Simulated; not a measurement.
# Te2Mo monolayer (1T): modes against biaxial strain in the plane of the sheet

Wanted: the shifts of the zone-centre modes of Te2Mo monolayer (1T) with strain.

Calculated with an electronic-structure code; DFT PBEsol, scalar-relativistic, plane waves, PAW; PAW set soft_1.

Report form: the programs' logs are mostly left out.

## Step 1: The structure

The cell holds 3 atoms: 1 Mo and 2 Te. Its edges and angles: a = 3.530 Å, b = 3.530 Å, c = 30.424 Å, α = 90.0°, β = 90.0°, γ = 120.0°. Vacuum lies along c. The height across the vacuum is the one that the program set for its solve, not the one typed.

## Step 2: A rough relaxation first

A rough relaxation comes first, because large forces or stress need no tight tolerances yet. The program lengthens the typed cell of 20.0 Å along the normal to 30.4 Å, as its cut-off of the electrostatics needs, and moves no atom.

input.yaml

```yaml
crystal:
  lattice:
    - [3.53, 0.0, 0.0]
    - [-1.765, 3.05707, 0.0]
    - [0.0, 0.0, 20.0]
  atoms:
    - { symbol: Mo, position: [0.0, 0.0, 0.5] }
    - { symbol: Te, position: [0.333333, 0.666667, 0.5828] }
    - { symbol: Te, position: [0.666667, 0.333333, 0.4172] }
  periodic: [true, true, false]
kpoints:
  mp_grid: { grid: [6, 6, 1] }
hamiltonian:
  xc: pbesol
  pseudopotentials: { kind: paw, paw: { folder: soft_1 }, xc_functional: pbe }
scf:
  occupations: { method: gaussian, width: 0.1 }
output:
  forces: true
  stress: true
  eigenvalues: true
relax:
  adjacent_minimum: "off"
  f_tol: 0.05
  max_steps: 80
  cell: { stress_2d_tol: 0.02 }
```

The run is started by

```bash
> dft run input.yaml --threads 4 --pin off --max-ram 16384MiB --backend cpu --events-out ev --progress --plain --runs-dir out
```

Elapsed: 8.9 s, on 4 threads of Arm Neoverse V1, shared host; peak memory 0.68 GiB; 32 s of CPU time.

Relaxation path:

```csv
step,energy less that of the first step (eV),largest force component (eV/Å),volume (Å³)
1,0.0000,2.1425,328.32
2,-0.3187,0.4214,330.12
3,-0.3957,0.1767,312.07
4,-0.3998,0.0372,309.30
5,-0.4000,0.0041,308.92
6*,-0.3990,0.0039,308.92
```

Relaxation steps marked * repeat the geometry before them on a plane-wave basis chosen anew for their cell, so energy and pressure can jump there.

Forces are held to the 12 operations that the run works with; a distortion that breaks them can't arise in this run.

```csv
cell as run,before,after,change
a (Å),3.530,3.424,-3.0 %
b (Å),3.530,3.424,-3.0 %
```

The atoms that moved most (Å, along periodic axes as changes of fractional coordinates times the final cell, across vacuum about the mean position):

| atom | dx | dy | dz | length |
| --- | --- | --- | --- | --- |
| Te3 | 0.000 | 0.000 | -0.213 | 0.213 |
| Te2 | 0.000 | 0.000 | 0.213 | 0.213 |

Final coordinates:

```xyz
3
Lattice="3.4241 0.0000 0.0000 -1.7121 2.9654 0.0000 0.0000 0.0000 30.4240" Properties=species:S:1:pos:R:3
Mo    0.0000    0.0000   10.0000
Te    0.0000    1.9769   11.8691
Te    1.7121    0.9885    8.1309
```

Numbers from this step:

```
gap on the k-mesh : 0 eV
area per atom     : 3.385 Å²
```

The relaxation ends with a largest force component of 0.0039 eV/Å.

## Step 3: Relaxation

Harmonic phonons are second derivatives at a point where the forces vanish, and they are wanted at zero stress, so atoms and cell are relaxed first.

input.yaml

```yaml
crystal:
  lattice:
    - [3.4241066906, 0.0, 0.0]
    - [-1.7120533453, 2.9653633793, 0.0]
    - [0.0, 0.0, 30.424]
  atoms:
    - { symbol: Mo, position: [0.0, 0.0, 0.328687878] }
    - { symbol: Te, position: [0.3333333333, 0.6666666667, 0.3901220697] }
    - { symbol: Te, position: [0.6666666667, 0.3333333333, 0.2672536863] }
  periodic: [true, true, false]
kpoints:
  mp_grid: { grid: [15, 15, 1] }
hamiltonian:
  xc: pbesol
  pseudopotentials: { kind: paw, paw: { folder: soft_1 }, xc_functional: pbe }
scf:
  occupations: { method: gaussian, width: 0.1 }
output:
  forces: true
  stress: true
  eigenvalues: true
  write_density: true
  write_potential: true
  elf: true
  volumetric_format: npy
relax:
  adjacent_minimum: "off"
  f_tol: 0.005
  max_steps: 80
  cell: { stress_2d_tol: 0.02 }
```

Wall time 25 s (4 threads); peak memory 0.79 GiB.

Step by step:

| step | energy less that of the first step (eV) | largest force component (eV/Å) | volume (Å³) |
| --- | --- | --- | --- |
| 1 | 0.0000 | 0.0204 | 308.92 |
| 2 | 0.0001 | 0.0504 | 310.12 |
| 3 | -0.0001 | 0.0002 | 309.58 |
| 4 | -0.0001 | 0.0011 | 309.87 |
| 5* | -0.0002 | 0.0010 | 309.87 |

Relaxation steps marked * repeat the geometry before them on a plane-wave basis chosen anew for their cell, so energy and pressure can jump there. Relaxation step 2 was tried and not accepted.

Forces are held to the 12 operations that the run works with; a distortion that breaks them can't arise in this run.

| cell as run | before | after | change |
| --- | --- | --- | --- |
| a (Å) | 3.424 | 3.429 | +0.2 % |
| b (Å) | 3.424 | 3.429 | +0.2 % |

The relaxed structure:

```cif
data_structure
_symmetry_space_group_name_H-M 'P 1'
_symmetry_Int_Tables_number 1
_cell_length_a 3.4294
_cell_length_b 3.4294
_cell_length_c 30.4240
_cell_angle_alpha 90.000
_cell_angle_beta 90.000
_cell_angle_gamma 120.000
_cell_volume 309.87
loop_
_atom_site_label
_atom_site_type_symbol
_atom_site_fract_x
_atom_site_fract_y
_atom_site_fract_z
_atom_site_occupancy
Mo1 Mo 0.00000 0.00000 0.32869 1
Te2 Te 0.33333 0.66667 0.38999 1
Te3 Te 0.66667 0.33333 0.26739 1
```

This step gave:

| Item | Value |
| --- | --- |
| area per atom | 3.395 Å² |

Electrostatic potential energy in the ac plane at fractional y = 0.000, with atoms of Mo within 0.2 Å of it. With pseudopotentials it is smooth inside the atoms' cores, unlike the true potential.

Values in eV, 24 rows by 14 columns, each cell a mean:
```
  0   0   0   0   0   0   0   0   0   0   0   0   0   0
  0   0   0   0   0   0   0   0   0   0   0   0   0   0
  0   0   0   0   0   0   0   0   0   0   0   0   0   0
  0   0   0   0   0   0   0   0   0   0   0   0   0   0
  0   0   0   0   0   0   0   0   0   0   0   0   0   0
  0   0   0   0   0   0   0   0   0   0   0   0   0   0
  0   0   0   0   0   0   0   0   0   0   0   0   0   0
  0   0   0   0   0   0   0   0   0   0   0   0   0   0
  0   0   0   0   0   0   0   0   0   0   0   0   0   0
  0   0   0   0   0   0   0   0   0   0   0   0   0   0
  0   0   0   0   0   0   0   0   0   0   0   0   0   0
  0   0   0   0   0   0   0   0   0   0   0   0   0   0
  0   0   0   0   0   0   0   0   0   0   0   0   0   0
 -1  -1  -1  -1  -2  -2  -3  -3  -2  -2  -2  -1  -1  -1
 -2  -3  -3  -5  -8 -12 -16 -17 -15 -11  -7  -4  -3  -3
-19 -19 -17 -15 -11  -7  -5  -5  -5  -7 -12 -16 -18 -19
-20 -19 -18 -16 -11  -7  -5  -5  -5  -7 -13 -17 -19 -20
 -3  -3  -4  -5  -8 -12 -16 -17 -15 -11  -7  -5  -3  -3
 -1  -1  -1  -1  -2  -3  -3  -3  -3  -3  -2  -1  -1  -1
  0   0   0   0   0   0   0   0   0   0   0   0   0   0
  0   0   0   0   0   0   0   0   0   0   0   0   0   0
  0   0   0   0   0   0   0   0   0   0   0   0   0   0
  0   0   0   0   0   0   0   0   0   0   0   0   0   0
  0   0   0   0   0   0   0   0   0   0   0   0   0   0
```
Columns run along a (3.4 Å; values clipped at the 3rd and 97th percentile), rows up along c (30.4 Å). Atoms in or near the plane, at fractional coordinates: Mo at (0.00, 0.33).

ELF in the ac plane at fractional y = 0.000, with atoms of Mo within 0.2 Å of it. It is the smooth field of the valence electrons, not physical close to the nuclei.

Values, 24 rows by 14 columns, each cell a mean:
```
0.00 0.00 0.00 0.00 0.00 0.00 0.00 0.00 0.00 0.00 0.00 0.00 0.00 0.00
0.00 0.00 0.00 0.00 0.00 0.00 0.00 0.00 0.00 0.00 0.00 0.00 0.00 0.00
0.00 0.00 0.00 0.00 0.00 0.00 0.00 0.00 0.00 0.00 0.00 0.00 0.00 0.00
0.00 0.00 0.00 0.00 0.00 0.00 0.00 0.00 0.00 0.00 0.00 0.00 0.00 0.00
0.00 0.00 0.00 0.00 0.00 0.00 0.00 0.00 0.00 0.00 0.00 0.00 0.00 0.00
0.00 0.00 0.00 0.00 0.00 0.00 0.00 0.00 0.00 0.00 0.00 0.00 0.00 0.00
0.00 0.00 0.00 0.00 0.00 0.00 0.00 0.00 0.00 0.00 0.00 0.00 0.00 0.00
0.00 0.00 0.00 0.00 0.00 0.00 0.00 0.00 0.00 0.00 0.00 0.00 0.00 0.00
0.00 0.00 0.00 0.00 0.00 0.00 0.00 0.00 0.00 0.00 0.00 0.00 0.00 0.00
0.00 0.00 0.00 0.00 0.00 0.00 0.00 0.00 0.00 0.00 0.00 0.00 0.00 0.00
0.00 0.00 0.00 0.00 0.00 0.00 0.00 0.00 0.00 0.00 0.00 0.00 0.00 0.00
0.00 0.00 0.00 0.00 0.00 0.00 0.00 0.00 0.00 0.00 0.00 0.00 0.00 0.00
0.00 0.00 0.00 0.01 0.03 0.05 0.07 0.08 0.07 0.04 0.02 0.01 0.00 0.00
0.02 0.03 0.08 0.19 0.35 0.49 0.57 0.60 0.56 0.47 0.31 0.15 0.07 0.03
0.16 0.20 0.31 0.46 0.55 0.55 0.53 0.52 0.53 0.55 0.54 0.42 0.28 0.19
0.46 0.48 0.47 0.39 0.32 0.36 0.43 0.46 0.42 0.35 0.33 0.41 0.48 0.48
0.47 0.50 0.50 0.40 0.31 0.34 0.41 0.45 0.40 0.32 0.32 0.43 0.51 0.50
0.17 0.21 0.31 0.46 0.55 0.54 0.52 0.51 0.53 0.55 0.54 0.43 0.29 0.20
0.03 0.04 0.09 0.21 0.38 0.52 0.60 0.62 0.59 0.50 0.34 0.17 0.08 0.04
0.00 0.00 0.01 0.01 0.03 0.06 0.09 0.10 0.08 0.06 0.03 0.01 0.01 0.00
0.00 0.00 0.00 0.00 0.00 0.00 0.00 0.00 0.00 0.00 0.00 0.00 0.00 0.00
0.00 0.00 0.00 0.00 0.00 0.00 0.00 0.00 0.00 0.00 0.00 0.00 0.00 0.00
0.00 0.00 0.00 0.00 0.00 0.00 0.00 0.00 0.00 0.00 0.00 0.00 0.00 0.00
0.00 0.00 0.00 0.00 0.00 0.00 0.00 0.00 0.00 0.00 0.00 0.00 0.00 0.00
```
Columns run along a (3.4 Å), rows up along c (30.4 Å). Atoms in or near the plane, at fractional coordinates: Mo at (0.00, 0.33).

Valence density in the ac plane at fractional y = 0.000, with atoms of Mo within 0.2 Å of it. It is the smooth field of the valence electrons, not physical close to the nuclei.

Ten steps, logarithmic in the rise over the least value, from '0' (0.0 e/Å³) to '9' (3.8 e/Å³), each cell a mean:
```
00000000000000
00000000000000
00000000000000
00000000000000
00000000000000
00000000000000
00000000000000
00000000000000
00000000000000
00000000000000
00000000000000
00000000000000
00000000000000
11112222222111
33344555554433
99865444445789
99875444445799
33344555554433
11112233322111
00000000000000
00000000000000
00000000000000
00000000000000
00000000000000
```
Columns run along a (3.4 Å), rows up along c (30.4 Å). Atoms in or near the plane, at fractional coordinates: Mo at (0.00, 0.33).

## Step 4: Tight relaxation

Phonons need small forces and stress, so the relaxation is finished with tight tolerances on 15×15×1 k points.

input.yaml, the sections that differ from step 3:

```yaml
crystal:
  lattice:
    - [3.4293753089, 0.0, 0.0]
    - [-1.7146876544, 2.9699261366, 0.0]
    - [0.0, 0.0, 30.424]
  atoms:
    - { symbol: Mo, position: [0.0, 0.0, 0.328687878] }
    - { symbol: Te, position: [0.3333333333, 0.6666666667, 0.3899877221] }
    - { symbol: Te, position: [0.6666666667, 0.3333333333, 0.2673880339] }
  periodic: [true, true, false]
scf:
  occupations: { method: methfessel_paxton, width: 0.2 }
relax:
  adjacent_minimum: "off"
  f_tol: 0.001
  max_steps: 60
  cell: { stress_2d_tol: 0.002 }
# kpoints, hamiltonian, output: as in step 3
```

It took 23 s on 4 threads; peak memory 0.79 GiB.

Little changed from the start: no atom moved by 0.005 Å and no cell edge by 0.1 %.

Valence density in the ac plane at fractional y = 0.000, with atoms of Mo within 0.2 Å of it. It is the smooth field of the valence electrons, not physical close to the nuclei.

Ten steps, logarithmic in the rise over the least value, from '_' (0.0 e/Å³) to '@' (3.8 e/Å³), each cell a mean:
```
____________________________
____________________________
____________________________
____________________________
____________________________
____________________________
____________________________
____________________________
____________________________
____________________________
____________________________
____________________________
____________________________
........::::::::::::::......
------====++++++++++====----
@@@@%%**++==========++##%%@@
@@@@%%##++==========++##@@@@
------====++++++++++====----
........::::------::::......
____________________________
____________________________
____________________________
____________________________
____________________________
```
Columns run along a (3.4 Å), rows up along c (30.4 Å). Atoms in or near the plane, at fractional coordinates: Mo at (0.00, 0.33).

Electrostatic potential energy in the ac plane at fractional y = 0.000, with atoms of Mo within 0.2 Å of it. With pseudopotentials it is smooth inside the atoms' cores, unlike the true potential.

Ten even steps from '0' (-20 eV) to '9' (0 eV), each cell a mean:
```
99999999999999
99999999999999
99999999999999
99999999999999
99999999999999
99999999999999
99999999999999
99999999999999
99999999999999
99999999999999
99999999999999
99999999999999
99999999999999
99999888889999
88876421246788
00124677763110
00014677763100
88875421246788
99998888889999
99999999999999
99999999999999
99999999999999
99999999999999
99999999999999
```
Columns run along a (3.4 Å; values clipped at the 3rd and 97th percentile), rows up along c (30.4 Å). Atoms in or near the plane, at fractional coordinates: Mo at (0.00, 0.33).

ELF in the ac plane at fractional y = 0.000, with atoms of Mo within 0.2 Å of it. It is the smooth field of the valence electrons, not physical close to the nuclei.

Values, 24 rows by 14 columns, each cell a mean:
```
0.00 0.00 0.00 0.00 0.00 0.00 0.00 0.00 0.00 0.00 0.00 0.00 0.00 0.00
0.00 0.00 0.00 0.00 0.00 0.00 0.00 0.00 0.00 0.00 0.00 0.00 0.00 0.00
0.00 0.00 0.00 0.00 0.00 0.00 0.00 0.00 0.00 0.00 0.00 0.00 0.00 0.00
0.00 0.00 0.00 0.00 0.00 0.00 0.00 0.00 0.00 0.00 0.00 0.00 0.00 0.00
0.00 0.00 0.00 0.00 0.00 0.00 0.00 0.00 0.00 0.00 0.00 0.00 0.00 0.00
0.00 0.00 0.00 0.00 0.00 0.00 0.00 0.00 0.00 0.00 0.00 0.00 0.00 0.00
0.00 0.00 0.00 0.00 0.00 0.00 0.00 0.00 0.00 0.00 0.00 0.00 0.00 0.00
0.00 0.00 0.00 0.00 0.00 0.00 0.00 0.00 0.00 0.00 0.00 0.00 0.00 0.00
0.00 0.00 0.00 0.00 0.00 0.00 0.00 0.00 0.00 0.00 0.00 0.00 0.00 0.00
0.00 0.00 0.00 0.00 0.00 0.00 0.00 0.00 0.00 0.00 0.00 0.00 0.00 0.00
0.00 0.00 0.00 0.00 0.00 0.00 0.00 0.00 0.00 0.00 0.00 0.00 0.00 0.00
0.00 0.00 0.00 0.00 0.00 0.00 0.00 0.00 0.00 0.00 0.00 0.00 0.00 0.00
0.00 0.00 0.00 0.01 0.03 0.05 0.07 0.08 0.07 0.04 0.02 0.01 0.00 0.00
0.02 0.03 0.08 0.19 0.35 0.49 0.57 0.60 0.56 0.47 0.31 0.15 0.07 0.03
0.16 0.20 0.31 0.46 0.55 0.55 0.53 0.52 0.53 0.55 0.54 0.42 0.28 0.19
0.46 0.48 0.47 0.39 0.32 0.36 0.43 0.46 0.42 0.35 0.33 0.41 0.48 0.48
0.47 0.50 0.50 0.40 0.31 0.34 0.41 0.45 0.40 0.32 0.32 0.43 0.51 0.50
0.17 0.21 0.31 0.46 0.55 0.54 0.52 0.51 0.53 0.55 0.54 0.43 0.29 0.20
0.03 0.04 0.09 0.21 0.38 0.52 0.60 0.62 0.59 0.50 0.34 0.17 0.08 0.04
0.00 0.00 0.01 0.01 0.03 0.06 0.09 0.10 0.08 0.06 0.03 0.01 0.01 0.00
0.00 0.00 0.00 0.00 0.00 0.00 0.00 0.00 0.00 0.00 0.00 0.00 0.00 0.00
0.00 0.00 0.00 0.00 0.00 0.00 0.00 0.00 0.00 0.00 0.00 0.00 0.00 0.00
0.00 0.00 0.00 0.00 0.00 0.00 0.00 0.00 0.00 0.00 0.00 0.00 0.00 0.00
0.00 0.00 0.00 0.00 0.00 0.00 0.00 0.00 0.00 0.00 0.00 0.00 0.00 0.00
```
Columns run along a (3.4 Å), rows up along c (30.4 Å). Atoms in or near the plane, at fractional coordinates: Mo at (0.00, 0.33).

The largest force component left is 0.050 meV/Å, within the tolerances set.

## Step 5: Zone-centre response at rest

The force constants come from the linear response of the density to a displacement.

The modes at rest are the reference of the series.

input.yaml, the sections that differ from step 4:

```yaml
crystal:
  lattice:
    - [3.4296028271, 0.0, 0.0]
    - [-1.7148014135, 2.9701231731, 0.0]
    - [0.0, 0.0, 30.424]
  atoms:
    - { symbol: Mo, position: [0.0, 0.0, 0.328687878] }
    - { symbol: Te, position: [0.3333333333, 0.6666666667, 0.3899785126] }
    - { symbol: Te, position: [0.6666666667, 0.3333333333, 0.2673972434] }
  periodic: [true, true, false]
output:
  eigenvalues: true
phonons:
  method: dfpt
# kpoints, hamiltonian, scf: as in step 4
# relax: removed
```

Run time: 2.1 min. Hardware: 4 threads; peak memory 2 GiB.

Numbers from this step:

| Quantity | Value |
| --- | --- |
| sum-rule residual before enforcement | 4.17e-5 eV/Å² |
| point group | -3m |
| highest optical mode at the zone centre (no LO-TO term) | 249.1 cm⁻¹ |
| lowest optical zone-centre mode | 112.6 cm⁻¹ |

Patterns of degenerate modes are one choice out of their space. The modes at Γ (shares of kinetic energy by element, %):

```
mode  frequency (cm⁻¹)  symmetry  Mo %  Te %
   1               0.0  acoustic    27    73
   2               0.0  acoustic    27    73
   3               0.0  acoustic    27    73
   4             112.6        Eg     0   100
   5             112.6        Eg     0   100
   6             163.0       A1g     0   100
   7             180.7        Eu    73    27
   8             180.7        Eu    73    27
   9             249.1       A2u    73    27
```

Displacements in mode 4 (112.6 cm⁻¹), the largest set to 1:
```
Mo1  0.00  0.00  0.00
Te2  0.00 -1.00  0.00
Te3  0.00  1.00  0.00
```

Displacements in mode 9 (249.1 cm⁻¹), the largest set to 1:
```
Mo1  0.00  0.00  1.00
Te2  0.00  0.00 -0.38
Te3  0.00  0.00 -0.38
```

Before it was imposed, the acoustic sum rule was missed by 4.2e-5 eV/Å². Small misses are needed for a sound result but don't prove that mesh and cutoff are converged. The lowest optical mode is real, 113 cm⁻¹.

## Step 6: A member of the series: biaxial strain of +5 % in the plane of the sheet

The cell takes a biaxial strain of +5 % in the plane of the sheet. The cell is held, and the atoms relax in it.

input.yaml, the sections that differ from step 5:

```yaml
crystal:
  lattice:
    - [3.6010829684, 0.0, 0.0]
    - [-1.8005414842, 3.1186293318, 0.0]
    - [0.0, 0.0, 30.424]
  atoms:
    - { symbol: Mo, position: [0.0, 0.0, 0.328687878] }
    - { symbol: Te, position: [0.3333333333, 0.6666666667, 0.3878514154] }
    - { symbol: Te, position: [0.6666666667, 0.3333333333, 0.2695243406] }
  periodic: [true, true, false]
output:
  forces: true
  stress: true
  eigenvalues: true
relax:
  adjacent_minimum: "off"
  f_tol: 0.001
  max_steps: 60
# kpoints, hamiltonian, scf: as in step 5
# phonons: removed
```

Elapsed: 21 s, on 4 threads; peak memory 0.81 GiB.

The steps of the relaxation:

```
step  energy less that of the first step (eV)  largest force component (eV/Å)
   1                                   0.0000                          0.1866
   2                                   0.0107                          0.4000
   3                                  -0.0031                          0.0065
   4                                  -0.0031                          0.0002
   5                                  -0.0031                          0.0002
```

Relaxation step 2 was tried and not accepted.

Forces are held to the 12 operations that the run works with; a distortion that breaks them can't arise in this run.

The atoms that moved most (Å):

```
atom     dx     dy      dz  length
 Te3  0.000  0.000   0.017   0.017
 Te2  0.000  0.000  -0.017   0.017
```

The relaxed structure:

```
Mo Te
1.0
     3.60108    0.00000    0.00000
    -1.80054    3.11863    0.00000
     0.00000    0.00000   30.42400
Mo Te
1 2
Direct
  0.00000 0.00000 0.32869
  0.33333 0.66667 0.38730
  0.66667 0.33333 0.27008
```

Numbers from this step:

| Item | Value |
| --- | --- |
| area per atom | 3.743 Å² |

The largest force component left is 0.20 meV/Å.

## Step 7: Modes of this member: biaxial strain of +5 % in the plane of the sheet

The zone-centre modes follow for biaxial strain of +5 % in the plane of the sheet.

input.yaml, the sections that differ from step 6:

```yaml
crystal:
  lattice:
    - [3.6010829684, 0.0, 0.0]
    - [-1.8005414842, 3.1186293318, 0.0]
    - [0.0, 0.0, 30.424]
  atoms:
    - { symbol: Mo, position: [0.0, 0.0, 0.328687878] }
    - { symbol: Te, position: [0.3333333333, 0.6666666667, 0.3873003827] }
    - { symbol: Te, position: [0.6666666667, 0.3333333333, 0.2700753733] }
  periodic: [true, true, false]
output:
  eigenvalues: true
phonons:
  method: dfpt
# kpoints, hamiltonian, scf: as in step 6
# relax: removed
```

The job ended after 2.7 min (4 threads; peak memory 2.2 GiB).

Numbers from this step:

```
sum-rule residual before enforcement                    : 8.03e-5 eV/Å²
highest optical mode at the zone centre (no LO-TO term) : 252.2 cm⁻¹
lowest optical zone-centre mode                         : 112.2 cm⁻¹
```

Patterns of degenerate modes are one choice out of their space. Modes at Γ, with each element's share of the kinetic energy:

```
mode  frequency (cm⁻¹)  symmetry  Mo %  Te %
   1               0.0  acoustic    27    73
   2               0.0  acoustic    27    73
   3               0.0  acoustic    27    73
   4             112.2        Eg     0   100
   5             112.2        Eg     0   100
   6             155.1       A1g     0   100
   7             160.8        Eu    73    27
   8             160.8        Eu    73    27
   9             252.2       A2u    73    27
```

Displacements in mode 4 (112.2 cm⁻¹), the largest set to 1:
```
Mo1  0.00  0.00  0.00
Te2  0.01 -1.00  0.00
Te3 -0.01  1.00  0.00
```

Displacements in mode 9 (252.2 cm⁻¹), the largest set to 1:
```
Mo1  0.00  0.00  1.00
Te2  0.00  0.00 -0.38
Te3  0.00  0.00 -0.38
```

The lowest optical mode is real, 112 cm⁻¹, and the highest lies at 252.2 cm⁻¹.

(Part 1 of 2 ends here.)

[Logs are printed without paths, hosts, clocks, repeated set-up lines and the standing remarks that a program may print on its own settings, such as how far it seeks lower states.]

[Hosts, paths, dates, database ids (printed as entryN), source tags and the programs' standing remarks are cut or masked in the printed files.]
